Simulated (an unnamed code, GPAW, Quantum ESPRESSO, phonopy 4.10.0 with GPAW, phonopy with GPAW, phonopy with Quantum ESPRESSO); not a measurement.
## NaHf (Pm-3m): zone-centre modes from displaced atoms

Is this structure of NaHf (Pm-3m) stable at the zone centre, and do the programs agree?

Main program and level: unnamed code; DFT LDA, scalar-relativistic, plane waves, PAW (first level).

Report form: the programs' logs are mostly left out.

The structure was built from a prototype and need not be the compound's stable phase.

## (1) The structure

The structure is cubic, space group Pm-3m (No. 221). Conventional cell: a = 3.833 Å, b = 3.833 Å, c = 3.833 Å, α = 90.00°, β = 90.00°, γ = 90.00°. Nearest to Hf lie 8 Na at 3.32 Å. Nearest to Na lie 8 Hf at 3.32 Å. Farther neighbours are not listed.

As a file:

```cif
data_structure
_symmetry_space_group_name_H-M 'P 1'
_symmetry_Int_Tables_number 1
_cell_length_a 3.8335
_cell_length_b 3.8335
_cell_length_c 3.8335
_cell_angle_alpha 90.000
_cell_angle_beta 90.000
_cell_angle_gamma 90.000
_cell_volume 56.34
loop_
_atom_site_label
_atom_site_type_symbol
_atom_site_fract_x
_atom_site_fract_y
_atom_site_fract_z
_atom_site_occupancy
Hf1 Hf 0.00000 0.00000 0.00000 1
Na2 Na 0.50000 0.50000 0.50000 1
```

## (2) A first look

A cheap run with smearing and empty bands tells whether the crystal has a gap, which sets the smearing width and the k meshes later on.

input.yaml

```yaml
crystal:
  lattice:
    - [3.83347616, 0.0, 0.0]
    - [0.0, 3.83347616, 0.0]
    - [0.0, 0.0, 3.83347616]
  atoms:
    - { symbol: Hf, position: [0.0, 0.0, 0.0] }
    - { symbol: Na, position: [0.5, 0.5, 0.5] }
kpoints:
  mp_grid: { grid: [6, 6, 6] }
hamiltonian:
  xc: lda
scf:
  occupations: { method: gaussian, width: 0.1 }
output:
  forces: true
  stress: true
  eigenvalues: true
```

Started as:

```bash
dft run input.yaml --threads 2 --pin off --max-ram 5120MiB --backend cpu --events-out ev --progress --plain --runs-dir out
```

Wall time 1.1 s (2 threads of Arm Neoverse V1, shared host); peak memory 0.42 GiB.

Numbers from this step:

| Item | Value |
| --- | --- |
| pressure | -8.459 GPa |
| volume per atom | 28.17 Å³ |
| gap on the k-mesh | 0 eV |

No gap opens on this mesh, so smearing is kept; the start stands at -8.5 GPa.

## (3) Rough relaxation

The start is far from rest, so a first relaxation with loose thresholds takes it most of the way.

Changes to input.yaml since step 2:

```diff
@@ -18 +18,6 @@
   eigenvalues: true
+relax:
+  adjacent_minimum: "off"
+  f_tol: 0.05
+  max_steps: 80
+  cell: { stress_tol: 0.5 }
```

The job ended after 5 s (2 threads; peak memory 0.44 GiB; 9.1 s of CPU time).

Relaxation path:

| step | energy less that of the first step (eV) | largest force component (eV/Å) | pressure (GPa) | volume (Å³) |
| --- | --- | --- | --- | --- |
| 1 | 0.0000 | 0.0000 | -8.46 | 56.33 |
| 2 | -0.3461 | 0.0000 | -5.10 | 48.49 |
| 3 | -0.4290 | 0.0000 | 2.39 | 41.41 |
| 4 | -0.4407 | 0.0000 | -0.41 | 43.44 |
| 5* | -0.4398 | 0.0000 | -0.42 | 43.44 |

Relaxation steps marked * repeat the geometry before them on a plane-wave basis chosen anew for their cell, so energy and pressure can jump there.

Forces are held to the 48 operations that the run works with; a distortion that breaks them can't arise in this run.

| conventional cell, symmetrised | before | after | change |
| --- | --- | --- | --- |
| a (Å) | 3.833 | 3.515 | -8.3 % |
| b (Å) | 3.833 | 3.515 | -8.3 % |
| c (Å) | 3.833 | 3.515 | -8.3 % |
| volume (Å³/atom) | 28.17 | 21.72 | -22.9 % |

The relaxed structure:

```xyz
2
Lattice="3.5152 0.0000 0.0000 0.0000 3.5152 0.0000 0.0000 0.0000 3.5152" Properties=species:S:1:pos:R:3 pbc="T T T"
Hf    0.0000    0.0000    0.0000
Na    1.7576    1.7576    1.7576
```

Worked out from the results:

* pressure: -0.4172 GPa
* volume per atom: 21.72 Å³

## (4) Relaxing the cell and atoms

Harmonic phonons need atoms free of forces, and the cell at zero pressure is wanted, so the reference level first brings cell and atoms to rest.

input.yaml, the sections that differ from step 3:

```yaml
crystal:
  lattice:
    - [3.5152162858, 0.0, 0.0]
    - [0.0, 3.5152162858, 0.0]
    - [0.0, 0.0, 3.5152162858]
  atoms:
    - { symbol: Hf, position: [0.0, 0.0, 0.0] }
    - { symbol: Na, position: [0.5, 0.5, 0.5] }
kpoints:
  mp_grid: { grid: [10, 10, 10] }
relax:
  adjacent_minimum: "off"
  f_tol: 0.005
  max_steps: 80
  cell: { stress_tol: 0.05 }
# hamiltonian, scf, output: as in step 3
```

The job ended after 7.7 s (2 threads; peak memory 0.49 GiB; 14 s of CPU time).

Relaxation path:

| step | energy less that of the first step (eV) | largest force component (eV/Å) | pressure (GPa) | volume (Å³) |
| --- | --- | --- | --- | --- |
| 1 | 0.0000 | 0.0000 | -0.25 | 43.44 |
| 2 | -0.0002 | 0.0000 | 0.05 | 43.19 |
| 3* | -0.0002 | 0.0000 | 0.05 | 43.19 |
| 4 | -0.0002 | 0.0000 | 0.00 | 43.23 |
| 5* | -0.0002 | 0.0000 | 0.00 | 43.23 |

Relaxation steps marked * repeat the geometry before them on a plane-wave basis chosen anew for their cell, so energy and pressure can jump there.

The run keeps the 48 symmetry operations that it works with, so distortions that break them were not tested.

| conventional cell, symmetrised | before | after | change |
| --- | --- | --- | --- |
| a (Å) | 3.515 | 3.510 | -0.2 % |
| b (Å) | 3.515 | 3.510 | -0.2 % |
| c (Å) | 3.515 | 3.510 | -0.2 % |
| volume (Å³/atom) | 21.72 | 21.62 | -0.5 % |

The relaxed structure:

```xyz
2
Lattice="3.5097 0.0000 0.0000 0.0000 3.5097 0.0000 0.0000 0.0000 3.5097" Properties=species:S:1:pos:R:3 pbc="T T T"
Hf    0.0000    0.0000    0.0000
Na    1.7549    1.7549    1.7549
```

Numbers from this step:

```yaml
pressure: -4.06e-4 GPa
volume_per_atom: 21.62 Å³
```

## (5) Tight relaxation

Linear response wants forces and stress near zero, so the relaxation is tightened. Mesh or smearing change with it, which can move the cell a little.

input.yaml, the sections that differ from step 4:

```yaml
crystal:
  lattice:
    - [3.509728992, 0.0, 0.0]
    - [0.0, 3.509728992, 0.0]
    - [0.0, 0.0, 3.509728992]
  atoms:
    - { symbol: Hf, position: [0.0, 0.0, 0.0] }
    - { symbol: Na, position: [0.5, 0.5, 0.5] }
scf:
  occupations: { method: methfessel_paxton, width: 0.15 }
relax:
  adjacent_minimum: "off"
  f_tol: 0.001
  max_steps: 60
  cell: { stress_tol: 0.01 }
# kpoints, hamiltonian, output: as in step 4
```

Elapsed: 4.9 s, on 2 threads; peak memory 0.48 GiB.

Little changed from the start: no atom moved by 0.005 Å and no cell edge by 0.1 %.

Worked out from the results:

```
pressure        : 0.006049 GPa
volume per atom : 21.60 Å³
```

The pressure is down to 0.006 GPa, small enough for phonons.

## (6) Linear response in the unnamed code

Linear response needs no supercell and no finite shift, so it serves as the reference.

input.yaml

```yaml
crystal:
  lattice:
    - [3.5089907194, 0.0, 0.0]
    - [0.0, 3.5089907194, 0.0]
    - [0.0, 0.0, 3.5089907194]
  atoms:
    - { symbol: Hf, position: [0.0, 0.0, 0.0] }
    - { symbol: Na, position: [0.5, 0.5, 0.5] }
kpoints:
  mp_grid: { grid: [10, 10, 10] }
hamiltonian:
  xc: lda
scf:
  occupations: { method: fermi_dirac, width: 0.1 }
output:
  eigenvalues: true
phonons:
  method: dfpt
```

Wall time 17 s (2 threads); peak memory 0.73 GiB.

Numbers from this step:

```yaml
sum_rule_residual_before_enforcement: 5.50e-4 eV/Å²
highest_optical_zone_centre_mode_no_lo_to_term: 234.8 cm⁻¹
lowest_optical_zone_centre_mode: 234.8 cm⁻¹
```

No LO-TO term; unit eigenvectors of the mass-weighted matrix. The modes at Γ (shares of kinetic energy by element, %):

| mode | frequency (cm⁻¹) | symmetry | Hf % | Na % |
| --- | --- | --- | --- | --- |
| 1 | 0.0 | T1u | 89 | 11 |
| 2 | 0.0 | T1u | 89 | 11 |
| 3 | 0.0 | T1u | 89 | 11 |
| 4 | 234.8 | T1u | 11 | 89 |
| 5 | 234.8 | T1u | 11 | 89 |
| 6 | 234.8 | T1u | 11 | 89 |

Displacements in mode 4 (234.8 cm⁻¹), the largest set to 1:
```
Hf1  0.00  0.00 -0.13
Na2  0.00  0.00  1.00
```

The lowest optical mode at Γ lies at 235 cm⁻¹.

## (7) Displaced cells, GPAW LDA

At the zone centre all cells move alike, so single atoms of the unit cell are moved, by 0.01 Å along the few directions that symmetry leaves unlike. Plane waves don't move with the atoms and converge with the cutoff; the PAW setups add fixed atomic parts.

This step: DFT LDA, scalar-relativistic, plane waves, GPAW PAW setups (GPAW 26.7.0).

forces.py

```python
import os
import numpy as np
from ase.io import read, write
from gpaw import GPAW, PW, FermiDirac
from glob import glob
from ase.parallel import parprint, world

def calculator(label):
    return GPAW(mode=PW(400), xc='LDA', kpts={'size': (10, 10, 10), 'gamma': True}, occupations=FermiDirac(0.1),
                convergence={'forces': 1e-4, 'density': 1e-7}, maxiter=200, txt=label + '.txt')

forces = []
for name in sorted(glob('POSCAR-*')):
    atoms = read(name, format='vasp')
    atoms.calc = calculator(name.replace('POSCAR', 'disp'))
    forces.append(atoms.get_forces())
    parprint(name, 'energy', round(atoms.get_potential_energy(), 6), 'eV  largest force', round(float(abs(forces[-1]).max()), 5), 'eV/A', flush=True)
if world.rank == 0:
    np.save('forces.npy', np.array(forces))
```

POSCAR

```
Hf Na
 1.0000000000000000
     3.5089907193957832    0.0000000000000000    0.0000000000000000
     0.0000000000000000    3.5089907193957832    0.0000000000000000
     0.0000000000000000    0.0000000000000000    3.5089907193957832
 Hf  Na 
   1   1
Direct
 -0.0000000000000000  0.0000000000000000  0.0000000000000000
  0.4999999999999999  0.4999999999999999  0.4999999999999999
```

displace.py

```python
import phonopy
from phonopy.interface.calculator import read_crystal_structure, write_supercells_with_displacements

cell, info = read_crystal_structure('POSCAR', interface_mode='vasp')
ph = phonopy.Phonopy(cell, supercell_matrix=[1, 1, 1], primitive_matrix='P')
ph.generate_displacements(distance=0.01)
write_supercells_with_displacements('vasp', ph.supercell, ph.supercells_with_displacements)
ph.save('phonopy_disp.yaml')
print(len(ph.supercells_with_displacements), 'displaced supercells of', len(ph.supercell), 'atoms')
```

Started as:

```bash
python displace.py
mpirun -n 2 gpaw python forces.py
```

The largest force component is 0.041 eV/Å.

## (8) Force constants by phonopy, GPAW LDA

Forces over shifts give the constants, symmetry fills in the rest, and the drift of the forces is removed so that the acoustic modes vanish at Γ.

phonons.py

```python
import numpy as np
import phonopy

ph = phonopy.load('phonopy_disp.yaml', produce_fc=False, is_nac=False)
f = np.load('forces.npy')
ph.forces = f - f.mean(axis=1, keepdims=True)
ph.produce_force_constants()
ph.symmetrize_force_constants()
ph.run_qpoints([[0, 0, 0]])
print('THz', np.round(ph.qpoints.frequencies[0], 3))
ph.set_irreps([0, 0, 0], degeneracy_tolerance=0.05)
ph.show_irreps()
```

Started as:

```bash
python phonons.py
```

Numbers from this step:

| Item | Value |
| --- | --- |
| highest optical zone-centre mode (no LO-TO term) | 235.1 cm⁻¹ |
| lowest optical zone-centre mode | 235.1 cm⁻¹ |

No LO-TO term; unit eigenvectors of the mass-weighted matrix. Modes at Γ, with each element's share of the kinetic energy:

| mode | frequency (cm⁻¹) | symmetry | Hf % | Na % |
| --- | --- | --- | --- | --- |
| 1 | 0.0 | T1u | 89 | 11 |
| 2 | 0.0 | T1u | 89 | 11 |
| 3 | 0.0 | T1u | 89 | 11 |
| 4 | 235.0 | T1u | 11 | 89 |
| 5 | 235.0 | T1u | 11 | 89 |
| 6 | 235.0 | T1u | 11 | 89 |

The highest optical mode goes from 234.8 cm⁻¹ in the first level to 235.1 cm⁻¹ in the same cell.

## (9) Side by side: unnamed-code LDA and GPAW LDA 400

Modes are matched by rank at each shared wavevector, so modes of unlike symmetry can be paired where their order differs.

Worked out from the results:

```
root-mean-square difference : 0.29 cm⁻¹
largest difference          : 0.29 cm⁻¹
```

Mode numbers are those of the first run; the acoustic modes at Γ are left out. Frequencies side by side, by row:

| q (reciprocal lattice) | mode | unnamed-code LDA (cm⁻¹) | GPAW LDA 400 (cm⁻¹) |
| --- | --- | --- | --- |
| 0 0 0 | 4 | 234.8 | 235.1 |
| 0 0 0 | 5 | 234.8 | 235.1 |
| 0 0 0 | 6 | 234.8 | 235.1 |

The largest difference on the solved modes is 0.29 cm⁻¹, 0.12 % of the first level's highest frequency.

## (10) The ladder

Results are set side by side.

Optical modes at the zone centre, no LO-TO term. Levels:

| level | volume (Å³/atom) | highest (cm⁻¹) | median (cm⁻¹) | lowest optical (cm⁻¹) | imaginary modes | CPU time (s) |
| --- | --- | --- | --- | --- | --- | --- |
| unnamed-code LDA | 21.6 | 234.8 | 234.8 | 234.8 | 0 | 32.6 |
| GPAW LDA 400 | 21.6 | 235.1 | 235.1 | 235.1 | 0 | – |

The highest mode spans 234.8 to 235.1 cm⁻¹ over the rows.

## (11) What came out

| Quantity | Value |
| --- | --- |
| space group after relaxation | Pm-3m |
| volume per atom | 21.6 Å³ |
| highest and lowest optical mode, unnamed-code LDA | 235 and 235 cm⁻¹ |
| highest and lowest optical mode, GPAW LDA 400 | 235 and 235 cm⁻¹ |
| highest optical zone-centre mode (no LO-TO term) (first level) | 234.8 cm⁻¹ |

With unnamed-code LDA the optical modes of NaHf at the zone centre lie at 235 cm⁻¹, so it is stable at Γ. In the first level's cell, GPAW LDA 400 misses unnamed-code LDA by 0.12 % of its highest frequency (root mean square). Where modes are paired by rank, a crossing of modes can hide larger changes than these shares show. Run on this crystal but set aside and not shown: Quantum ESPRESSO LDA (its cell was relaxed at a cutoff where Pulay stress shrinks it; it missed the first level by 0.37 % in the root mean square); CP2K LDA DZVP-MOLOPT-SR-GTH (Gaussian sets with semicore s-block shells gave wrong forces in tests; it missed the first level by 58 % in the root mean square). No row of the table has an imaginary mode at the zone centre; other wavevectors were not solved. These are harmonic frequencies at zero temperature: anharmonic shifts and linewidths and thermal expansion are left out. Spin-orbit coupling is left out, which can matter for the heavy elements here. In a metal the frequencies hang on the k mesh and the smearing, most of all near Kohn anomalies. The runs are without spin polarisation, although the cell has an odd electron count or an open d or f shell, so a magnetic state was not tested. The structure is a hypothetical one, built on a prototype. The electrons are smeared by 0.1 eV in the forces, which acts like an electron temperature; in a metal or semimetal, modes can move by several per cent with it and with the k mesh.

[Host names and launcher messages were left out of these logs when they were recorded.]

[Logs are printed without paths, hosts, clocks, repeated set-up lines and the standing remarks that a program may print on its own settings, such as how far it seeks lower states.]

[Hosts, paths, dates, database ids (printed as entryN), source tags and the programs' standing remarks are cut or masked in the printed files.]

[This study's Quantum ESPRESSO runs used version 7.5.]
